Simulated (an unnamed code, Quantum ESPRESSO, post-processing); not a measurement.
Computed results, one entry a study.

## Ballistic transmission: Be chain with a S atom bridging one bond

The cell holds 11 atoms: 10 Be and 1 S. Cell: a = 7.500 Å, b = 7.500 Å, c = 21.700 Å, α = 90.0°, β = 90.0°, γ = 90.0°. Regions: left lead, 5 atoms (5 Be); channel, 1 atom (1 S); right lead, 5 atoms (5 Be). Vacuum lies along a and b. The structure is stacked along c, and the current runs across the ab planes.

```xyz
11
Lattice="7.5000 0.0000 0.0000 0.0000 7.5000 0.0000 0.0000 0.0000 21.7000" Properties=species:S:1:pos:R:3
Be    3.7500    3.7500    0.0000
Be    3.7500    3.7500    2.1500
Be    3.7500    3.7500    4.3000
Be    3.7500    3.7500    6.4500
Be    3.7500    3.7500    8.6000
S     5.3488    3.7500    9.7750
Be    3.7500    3.7500   10.9500
Be    3.7500    3.7500   13.1000
Be    3.7500    3.7500   15.2500
Be    3.7500    3.7500   17.4000
Be    3.7500    3.7500   19.5500
```

| Item | Value |
| --- | --- |
| method | plane-wave DFT, PBE, GBRV ultrasoft pseudopotentials (and 3 further levels or steps) |
| program | Quantum ESPRESSO 7.5, the unnamed code and post-processing |
| settings of one run | cutoff 34 Ry, smearing, Marzari-Vanderbilt smearing, smearing width 0.01 Ry, SCF threshold 1.00e-7 Ry, gbrv-pbe-1.5 potentials, 1×1×3 k-mesh, mpi ranks 2, pools 1, omp threads 1 |
| notes | The geometry is as built, not relaxed, and the leads are short. |
| conductance by pwcond, in doubt | 0 G₀ |
| conductance by the unnamed code | 0 G₀ |

pwcond (PBE, GBRV ultrasoft) gives 0 G₀ and the unnamed code (PAW) 0 G₀ a cell at the Fermi level; both codes find a gap in the lead at the Fermi level, so the value says nothing about the junction. No independent third code was run. In the second code the Fermi level lies in a gap of the lead, so a small shift of that gap decides the value.

Measured cost of this study's runs, whether or not they are used above (PBE, Be10S, 11 atoms), on shared hosts:

| program | run | k-mesh | cutoff | hardware | wall time |
| --- | --- | --- | --- | --- | --- |
| unnamed code | SCF and transmission | 1×1×4 | 420 eV | 2 threads of Arm Neoverse V2 | 28 s |

Each time is that of one step. Some steps read the files of earlier runs, which need not all be listed here.

[Logs are printed without paths, hosts, clocks, repeated set-up lines and the standing remarks that a program may print on its own settings, such as how far it seeks lower states.]

[Hosts, paths, dates, database ids (printed as entryN), source tags and the programs' standing remarks are cut or masked in the printed files.]

[Maps of the electrostatic potential energy from the unnamed code leave out the sawtooth potential of an applied field or a dipole correction, so their vacuum need not be flat; planar profiles and work functions include it.]
